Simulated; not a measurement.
# Generalised stacking fault on (111) (glide set) of a Ge-Sn solid solution (48 atoms): cost and accuracy of settings, part 2 of 3

Aim: see how far forces, energy and pressure of generalised stacking fault on (111) (glide set) of a Ge-Sn solid solution (48 atoms) move when the settings change, and what each change costs. A setting counts as converged where the r.m.s. difference of forces stays under 1 % of the r.m.s. force.

Kohn-Sham DFT, PBE, PAW (set soft_2), plane waves.

The cell: 34 Ge and 14 Sn. The host structure and its lattice constant were typed by rule, without a check against the phase diagram.

So far. Step 3 (Cutoff 200 eV): Forces differ from the reference by 164 meV/Å r.m.s., 7.6 % of their size, far over a tolerance of 1 %; the energy by +7601 meV/atom and the pressure by -1.4 GPa. The setting is coarser than the default on purpose. Step 4 (Support functions high): Forces differ from the reference by 2.7 meV/Å r.m.s., 0.13 % of their size, well within a tolerance of 1 %; the energy by -1.5 meV/atom.

### 5. Dispersion D3(BJ)

Semilocal functionals miss long-range dispersion, so a term for it is added. Such a term doesn't depend on the density, so the levels stay.

This step: Kohn-Sham DFT, PBE+D3(BJ), PAW (set soft_2), plane waves.

input.yaml reads:

```yaml
crystal:
  lattice:
    - [8.33424, 0.0, 0.0]
    - [0.0, 7.21767, 0.0]
    - [3.47263, 0.0, 20.51464]
  atoms:
    [... the 48 atom lines of step 2 ...]
kpoints:
  mp_grid: { grid: [2, 2, 1] }
hamiltonian:
  xc: pbe
  dispersion: d3bj
scf:
  occupations: { method: gaussian, width: 0.025 }
output:
  forces: true
  stress: true
  populations: true
  dos:
    method: { smearing: { sigma: 0.1 } }
    de: 0.1
    projected: { site_lists: { Ge: [Ge], Sn: [Sn] } }
  eigenvalues: true
```

On the command line:

```bash
dft run input.yaml --threads 8 --pin off --max-ram 15872MiB --backend cpu --events-out ev --progress --plain --runs-dir out
```

Numbers of over 12 decimals in the logs are rounded to 6 here.

The log of the run:

```text
[...]
Crystal: 48 atoms, lattice volume = 1234.033 Å³
Basis set: ecut = 420 eV, 24135 PW (Γ), exchange–correlation on 120×100×288 points (8 copies of the dense FFT grid, shifted against one another)
Bands: 404, of which v1, the nominal top of the filled ones, is band 336 counted from 1 (335 counted from 0)
Symmetry: 1 space group operations
[...]
k-points: 4
[...]
SCF iter   1: F=—  HF=-230367.130009 eV  |F-HF|=—  |Δ(HF+E_count)|=         —  Δρ=2.60e-3  dr2=1.37e0  ethr=1.77e-3  ⟨swp⟩=6.0  Hψ=5858  notcnv=0  defer=74
[...]
SCF iter   9: F=—  HF=-230367.069057 eV  |F-HF|=—  |Δ(HF+E_count)|=   6.83e-8  Δρ=2.72e-6  dr2=2.45e-7  ethr=3.02e-10  ⟨swp⟩=2.0  Hψ=2111  notcnv=0  defer=234
SCF iter  10: F=-230367.069057 eV  HF=-230367.069057 eV  |F-HF|=4.66e-8  |Δ(HF+E_count)|=   1.88e-8  Δρ=1.23e-6  dr2=6.75e-8  ethr=1.49e-11  ⟨swp⟩=12.5  Hψ=8756  notcnv=0
SCF 1 converged in 10 iterations: F = -230367.069057 eV  dr2 = 6.75e-8
[...]
SCF converged after 10 iterations
Free energy (F): -230367.069057 eV
[...]
Internal energy: -230367.064089 eV  (E = F + TS)
E sigma→0 (E₀):  -230367.066573 eV
Entropy (-TS):   -0.004968 eV (-0.103 meV/atom)
Fermi energy:    8.372010 eV
[...]
Σ components = -230367.069057   (vs F -230367.069057, Δ=0.00e0)
--- Forces (eV/Å), atoms counted from 1 ---
  atom   1  Ge     4.87433086    -3.03849853     1.17598529
  atom   2  Sn     1.35548428    -0.68725050    -1.18755188
  atom   3  Sn    -1.68259662     0.66549214     0.95509799
  atom   4  Ge     0.78428807     0.43604337     0.91989605
[...]
atom  48  Ge    -4.71909483     3.09164640    -2.37583875
  max |Σ_I F_I| component: 2.77e-5 eV/Å
--- Stress (GPa, compression-positive) ---
        7.367579      -3.083147       3.063521
       -3.083147       4.984810      -2.442506
        3.063521      -2.442506       5.039731
  P = ⅓ Tr σ = 5.7974 GPa (57.974 kbar)
--- Band table (eV) ---
[...]
--- Löwdin populations: 48 sites ---
  site symbol       q [e]
     0     Ge     14.0480
     1     Sn     13.8271
     2     Sn     13.8145
[...]
47     Ge     13.9741
  spilling = 0.001748 (of n_electrons = 672.000000)
```

Run time: 26 s. Hardware: 8 threads of Intel Xeon Platinum 8488C (Sapphire Rapids), shared host; peak memory 8.3 GiB.

Forces differ from the reference by 51 meV/Å r.m.s., 2.3 % of their size; the pressure by -1.7 GPa.

### 6. Functional RPBE

This functional strengthens the gradient correction of exchange, which tends to weaken binding against PBE.

This step: Kohn-Sham DFT, RPBE, PAW (set soft_2), plane waves.

Edit input.yaml of step 5 so:

```diff
@@ -10,4 +10,3 @@
 hamiltonian:
-  xc: pbe
-  dispersion: d3bj
+  xc: rpbe
 scf:
@@ -19,3 +18,3 @@
   dos:
-    method: { smearing: { sigma: 0.1 } }
+    method: { smearing: { sigma: 0.15 } }
     de: 0.1
```

The log of the run:

```text
[...]
Crystal: 48 atoms, lattice volume = 1234.033 Å³
Basis set: ecut = 420 eV, 24135 PW (Γ), exchange–correlation on 120×100×288 points (8 copies of the dense FFT grid, shifted against one another)
Bands: 404, of which v1, the nominal top of the filled ones, is band 336 counted from 1 (335 counted from 0)
Symmetry: 1 space group operations
[...]
k-points: 4
[...]
SCF iter   1: F=—  HF=-230666.137657 eV  |F-HF|=—  |Δ(HF+E_count)|=         —  Δρ=2.93e-3  dr2=1.35e0  ethr=1.77e-3  ⟨swp⟩=6.0  Hψ=5858  notcnv=0  defer=72
[...]
SCF iter  10: F=—  HF=-230666.080123 eV  |F-HF|=—  |Δ(HF+E_count)|=   1.11e-7  Δρ=1.71e-6  dr2=1.47e-7  ethr=1.49e-11  ⟨swp⟩=12.8  Hψ=8672  notcnv=0
SCF iter  11: F=-230666.080123 eV  HF=-230666.080123 eV  |F-HF|=3.49e-10  |Δ(HF+E_count)|=   1.86e-8  Δρ=4.87e-7  dr2=7.13e-9  ethr=1.49e-11  ⟨swp⟩=4.0  Hψ=4543  notcnv=0
SCF 1 converged in 11 iterations: F = -230666.080123 eV  dr2 = 7.13e-9
[...]
SCF converged after 11 iterations
Free energy (F): -230666.080123 eV
[...]
Internal energy: -230666.077783 eV  (E = F + TS)
E sigma→0 (E₀):  -230666.078953 eV
Entropy (-TS):   -0.002340 eV (-0.049 meV/atom)
Fermi energy:    8.501014 eV
[...]
Σ components = -230666.080123   (vs F -230666.080123, Δ=0.00e0)
--- Forces (eV/Å), atoms counted from 1 ---
  atom   1  Ge     5.14232066    -3.17407293     1.14862324
  atom   2  Sn     1.38053745    -0.70176198    -1.23574479
  atom   3  Sn    -1.71751418     0.68447176     0.96766835
  atom   4  Ge     0.82918856     0.44444376     0.95526314
[...]
atom  48  Ge    -4.96382674     3.24424094    -2.41091967
  max |Σ_I F_I| component: 7.14e-6 eV/Å
--- Stress (GPa, compression-positive) ---
       10.719428      -3.161767       3.211160
       -3.161767       8.326226      -2.527937
        3.211160      -2.527937       8.519834
  P = ⅓ Tr σ = 9.1885 GPa (91.885 kbar)
--- Band table (eV) ---
[...]
--- Löwdin populations: 48 sites ---
  site symbol       q [e]
     0     Ge     14.0478
     1     Sn     13.8247
     2     Sn     13.8126
[...]
47     Ge     13.9736
  spilling = 0.001810 (of n_electrons = 672.000000)
```

The job ended after 28 s (8 threads; peak memory 8.3 GiB; 3.5 min of CPU time).

Forces differ from the reference by 45 meV/Å r.m.s., 2.1 % of their size; the pressure by +1.7 GPa.

### 7. Cutoff 250 eV

A lower cutoff means fewer plane waves; the question is what that does to the forces. It goes from 420 to 250 eV.

This step: Kohn-Sham DFT, PBE, PAW (set soft_2), plane waves.

input.yaml, the sections that differ from step 6:

```yaml
hamiltonian:
  xc: pbe
output:
  forces: true
  stress: true
  populations: true
  dos:
    method: { smearing: { sigma: 0.1 } }
    de: 0.1
    projected: { site_lists: { Ge: [Ge], Sn: [Sn] } }
  eigenvalues: true
basis:
  ecutwfc: "250 eV"
# crystal, kpoints, scf: as in step 6
```

The log of the run:

```text
[...]
Crystal: 48 atoms, lattice volume = 1234.033 Å³
Basis set: ecut = 250 eV, 11099 PW (Γ), exchange–correlation on 90×80×216 points (8 copies of the dense FFT grid, shifted against one another)
Bands: 404, of which v1, the nominal top of the filled ones, is band 336 counted from 1 (335 counted from 0)
Symmetry: 1 space group operations
[...]
k-points: 4
[...]
SCF iter   1: F=—  HF=-230307.012201 eV  |F-HF|=—  |Δ(HF+E_count)|=         —  Δρ=8.94e-3  dr2=1.66e0  ethr=1.77e-3  ⟨swp⟩=6.0  Hψ=5831  notcnv=0  defer=58
[...]
SCF iter  10: F=-230302.652626 eV  HF=-230302.652626 eV  |F-HF|=5.34e-8  |Δ(HF+E_count)|=  5.82e-11  Δρ=1.60e-6  dr2=8.27e-8  ethr=1.49e-11  ⟨swp⟩=12.0  Hψ=8340  notcnv=0
SCF 1 converged in 10 iterations: F = -230302.652626 eV  dr2 = 8.27e-8
[...]
SCF converged after 10 iterations
Free energy (F): -230302.652626 eV
[...]
Internal energy: -230302.646881 eV  (E = F + TS)
E sigma→0 (E₀):  -230302.649754 eV
Entropy (-TS):   -0.005745 eV (-0.120 meV/atom)
Fermi energy:    8.351835 eV
[...]
--- Forces (eV/Å), atoms counted from 1 ---
  atom   1  Ge     5.10185427    -3.23995164     1.26085506
  atom   2  Sn     1.36907838    -0.68452818    -1.20394203
  atom   3  Sn    -1.70908197     0.66793203     0.95958955
  atom   4  Ge     0.79475946     0.43901138     0.94474571
  atom   5  Sn     7.78536020    -4.82526892     4.47187062
  atom   6  Ge    -1.21045486     0.71392395     0.73489675
  atom   7  Ge     1.36269404    -0.74226272     0.51200986
  atom   8  Ge    -1.02558514    -0.56364681    -0.96084159
  atom   9  Ge     8.66688785    -6.77098235     5.25261393
  atom  10  Ge    -0.92647115    -0.90374237    -0.87114614
  atom  11  Sn    -1.28088850    -0.80237582     0.67915110
  atom  12  Ge     0.98929157    -0.57505414     0.36556124
  atom  13  Sn     0.29131247    -0.00800866    -1.86155244
  atom  14  Sn     0.11986032     0.04325576     1.77135260
[...]
atom  47  Ge     0.03757135     0.03832812    -0.10008745
  atom  48  Ge    -4.90523185     3.32013660    -2.50346949
  max |Σ_I F_I| component: 1.72e-5 eV/Å
--- Stress (GPa, compression-positive) ---
        8.281256      -3.226227       3.204833
       -3.226227       5.903473      -2.526572
        3.204833      -2.526572       5.976219
  P = ⅓ Tr σ = 6.7203 GPa (67.203 kbar)
--- Band table (eV) ---
[...]
--- Löwdin populations: 48 sites ---
  site symbol       q [e]
     0     Ge     14.0457
     1     Sn     13.8227
     2     Sn     13.8100
[...]
47     Ge     13.9698
  spilling = 0.001989 (of n_electrons = 672.000000)
```

Elapsed: 14 s, on 8 threads; peak memory 4.3 GiB; 1.8 min of CPU time.

Forces differ from the reference by 69 meV/Å r.m.s., 3.2 % of their size, over a tolerance of 1 %; the energy by +1033 meV/atom and the pressure by -0.79 GPa. The setting is coarser than the default on purpose.

### 8. Support functions medium

The cell is solved in localised support functions. The level medium gives here a grid of 48×36×96 points and a radius of 4.41 Å.

This step: Kohn-Sham DFT, PBE, PAW (set soft_2), localised support functions (medium).

input.yaml, the sections that differ from step 7:

```yaml
scf:
  occupations: { method: gaussian, width: 0.025 }
  eigensolver: { kind: { support_functions: { accuracy: medium } } }
  mixing: { beta: 0.4 }
  max_iter: 150
output:
  forces: true
  stress: true
# crystal, kpoints, hamiltonian: as in step 7
# basis: removed
```

The log of the run:

```text
[...]
Crystal: 48 atoms, lattice volume = 1234.033 Å³
Basis set: ecut = 420 eV, 24135 PW (Γ), exchange–correlation on 120×100×288 points (8 copies of the dense FFT grid, shifted against one another)
Bands: 404, of which v1, the nominal top of the filled ones, is band 336 counted from 1 (335 counted from 0)
Symmetry: 1 space group operations
k-points: 4
[...]
Eigensolver: Support functions (medium, 48×36×96 points, laid for a spacing of at most 0.228497 Å, radius 4.405846 Å, 2 species' potentials softened for the grid, 2 wholly corrected for its errors in the mean over positions, 2 with the egg-box correction, energy correction by stochastic trace)
[...]
SCF iter   1: F=—  HF=-230322.809553 eV  |F-HF|=—  |Δ(HF+E_count)|=         —  Δρ=2.82e-2  dr2=8.31e0  ethr=1.00e-1
[...]
SCF iter  12: F=—  HF=-230352.270932 eV  |F-HF|=—  |Δ(HF+E_count)|=   1.03e-3  Δρ=9.15e-6  dr2=9.96e-7  ethr=9.06e-10  κ⁻¹=1.1e-6(r=7)
SCF iter  13: F=-230352.271780 eV  HF=-230352.271779 eV  |F-HF|=2.93e-7  |Δ(HF+E_count)|=   8.47e-4  Δρ=5.31e-6  dr2=4.17e-7  ethr=1.48e-10
SCF 1 converged in 13 iterations: F = -230352.287901 eV  dr2 = 4.17e-7
[...]
SCF converged after 13 iterations
[...]
Free energy (F): -230352.287901 eV
[...]
Internal energy: -230352.282943 eV  (E = F + TS)
E sigma→0 (E₀):  -230352.285422 eV
Entropy (-TS):   -0.004959 eV (-0.103 meV/atom)
Fermi energy:    8.372018 eV
[...]
Σ components = -230352.287901   (vs F -230352.287901, Δ=0.00e0)
--- Forces (eV/Å), atoms counted from 1 ---
  atom   1  Ge     4.99762728    -3.10912646     1.10355216
  atom   2  Sn     1.35237692    -0.68229763    -1.21378165
  atom   3  Sn    -1.68081153     0.66500443     0.94993927
  atom   4  Ge     0.79960826     0.43979787     0.93192539
[...]
atom  48  Ge    -4.80680532     3.18137052    -2.34295324
  max |Σ_I F_I| component: 1.38e-3 eV/Å
--- Stress (GPa, compression-positive) ---
        9.045411      -3.117488       3.132395
       -3.117488       6.680020      -2.466514
        3.132395      -2.466515       6.807035
  P = ⅓ Tr σ = 7.5108 GPa (75.108 kbar)
--- Band table (eV) ---
[...]
```

Wall time 58 s (8 threads); peak memory 2.7 GiB.

Keys that differ from the reference: support_functions.accuracy = "medium", scf.max_iter = 150 and scf.mixing.beta = 0.4.

Forces differ from the reference by 1.7 meV/Å r.m.s., 0.078 % of their size, well within a tolerance of 1 %; the energy by -1.4 meV/atom. It took 58 s and 13 cycles; the reference's time can't be set against it, since the two runs asked for unlike analyses.

### 9. Other settings

This functional strengthens the gradient correction of exchange, which tends to weaken binding against PBE. Changed here: hamiltonian.xc = "revpbe", scf.eigensolver.kind = "davidson", scf.occupations.method = "cold" and scf.occupations.width = 0.1.

This step: Kohn-Sham DFT, revPBE, PAW (set soft_2), plane waves.

input.yaml, the sections that differ from step 8:

```yaml
hamiltonian:
  xc: revpbe
scf:
  occupations: { method: cold, width: 0.1 }
  eigensolver: { kind: davidson }
output:
  forces: true
  stress: true
  populations: true
  dos:
    method: { smearing: { sigma: 0.15 } }
    de: 0.1
    projected: { site_lists: { Ge: [Ge], Sn: [Sn] } }
  eigenvalues: true
# crystal, kpoints: as in step 8
```

The log of the run:

```text
[...]
Crystal: 48 atoms, lattice volume = 1234.033 Å³
Basis set: ecut = 420 eV, 24135 PW (Γ), exchange–correlation on 120×100×288 points (8 copies of the dense FFT grid, shifted against one another)
Bands: 404, of which v1, the nominal top of the filled ones, is band 336 counted from 1 (335 counted from 0)
Symmetry: 1 space group operations
[...]
k-points: 4
[...]
SCF iter   1: F=—  HF=-230575.831579 eV  |F-HF|=—  |Δ(HF+E_count)|=         —  Δρ=2.60e-3  dr2=1.32e0  ethr=1.77e-3  ⟨swp⟩=19.5  Hψ=6824  notcnv=4
[...]
SCF iter   9: F=—  HF=-230575.783366 eV  |F-HF|=—  |Δ(HF+E_count)|=   7.04e-8  S|Δr|=    0.00e0  Δρ=2.68e-6  dr2=1.66e-7  ethr=1.94e-10  ⟨swp⟩=4.8  Hψ=4159  notcnv=0  defer=2
SCF iter  10: F=-230575.783366 eV  HF=-230575.783366 eV  |F-HF|=8.91e-9  |Δ(HF+E_count)|=   2.92e-8  S|Δr|=    0.00e0  Δρ=1.02e-6  dr2=2.82e-8  ethr=2.46e-11  ⟨swp⟩=4.5  Hψ=3915  notcnv=0  defer=3
SCF 1 converged in 10 iterations: F = -230575.783366 eV  dr2 = 2.82e-8
  Residual-converged pass: ⟨swp⟩=3.0  Hψ=3171  notcnv=0  max |occ|·‖R‖ = 5.6e-6 eV (tolerance 6.7e-6 eV)  dr2=2.92e-8  dr2_onsite=1.66e-9  max |Δocc| = 4.8e-11
[...]
SCF converged after 10 iterations
[...]
Free energy (F): -230575.783366 eV
[...]
Internal energy: -230575.777339 eV  (E = F + TS)
E sigma→0 (E₀):  -230575.781357 eV
Entropy (-TS):   -0.006026 eV (-0.126 meV/atom)
Fermi energy:    8.481077 eV
Step filling:    the computed levels leave a gap of 0.0650 eV = 0.7 smearing widths at the electron count; against every level under it full and every level over it empty, smearing changes F+E_penalty+E_count by +6.814 meV and its σ→0 estimate by +8.823 meV
[...]
Σ components = -230575.783366   (vs F -230575.783366, Δ=0.00e0)
--- Forces (eV/Å), atoms counted from 1 ---
  atom   1  Ge     5.09818979    -3.19400071     1.12575602
  atom   2  Sn     1.37165322    -0.67814021    -1.23444256
  atom   3  Sn    -1.69163057     0.66646732     0.96573872
  atom   4  Ge     0.80621370     0.45848490     0.94371946
[...]
atom  48  Ge    -4.84708157     3.30561048    -2.37996231
  max |Σ_I F_I| component: 3.67e-5 eV/Å
--- Stress (GPa, compression-positive) ---
       10.231373      -3.201289       3.170556
       -3.201289       7.910981      -2.460728
        3.170557      -2.460728       8.029325
  P = ⅓ Tr σ = 8.7239 GPa (87.239 kbar)
--- Band table (eV) ---
[...]
--- Löwdin populations: 48 sites ---
  site symbol       q [e]
     0     Ge     14.0481
     1     Sn     13.8249
     2     Sn     13.8138
[...]
47     Ge     13.9753
  spilling = 0.001793 (of n_electrons = 672.000000)
```

Wall time 39 s (8 threads); peak memory 8.8 GiB; 4.9 min of CPU time.

Forces differ from the reference by 35 meV/Å r.m.s., 1.6 % of their size; the pressure by +1.2 GPa. It took 39 s and 10 cycles; the reference's time can't be set against it, since the two runs asked for unlike analyses.

### 10. What each setting buys

Differences are against the plane-wave reference (Kohn-Sham DFT, PBE, PAW (set soft_2), plane waves), whose r.m.s. force component is 2.17 eV/Å. Energies are set beside the reference only for runs with its functional, potentials and electron count. The program adds a Pulay correction for the finite basis to its stress, so pressure follows the cutoff otherwise than in a code without one. Times are for 8 threads of Intel Xeon Platinum 8488C (Sapphire Rapids), shared host. The reference's time includes the DOS, ELF and grids, which some other runs skip.

```
                                                                                                                          run  Δ force, r.m.s. (meV/Å)  share of r.m.s. force (%)  Δ energy (meV/atom)  Δ pressure (GPa)  cycles     time  host memory (GiB)
                                                                                                                    reference                        -                          -                    -                 -      10     27 s                8.3
                                                                                                                cutoff 200 eV                      164                       7.56                 7601             -1.38      13     12 s                3.2
                                                                                                       support functions high                     2.74                      0.126                -1.46           -0.0072      21  3.2 min                5.7
                                                                                                            dispersion D3(BJ)                     51.1                       2.35                    -             -1.72      10     26 s                8.3
                                                                                                              functional RPBE                     44.8                       2.06                    -              1.68      11     28 s                8.3
                                                                                                                cutoff 250 eV                     69.4                       3.19                 1033            -0.793      10     14 s                4.3
                                                                                                     support functions medium                     1.69                     0.0776                -1.42           -0.0022      13     58 s                2.7
hamiltonian.xc = "revpbe", scf.eigensolver.kind = "davidson", scf.occupations.method = "cold" and scf.occupations.width = 0.1                     34.7                       1.60                    -              1.21      10     39 s                8.8
```

(Part 2 of 3 ends here.)

[Logs are printed without paths, hosts, clocks, repeated set-up lines and the standing remarks that a program may print on its own settings, such as how far it seeks lower states.]

[Hosts, paths, dates, database ids (printed as entryN), source tags and the programs' standing remarks are cut or masked in the printed files.]
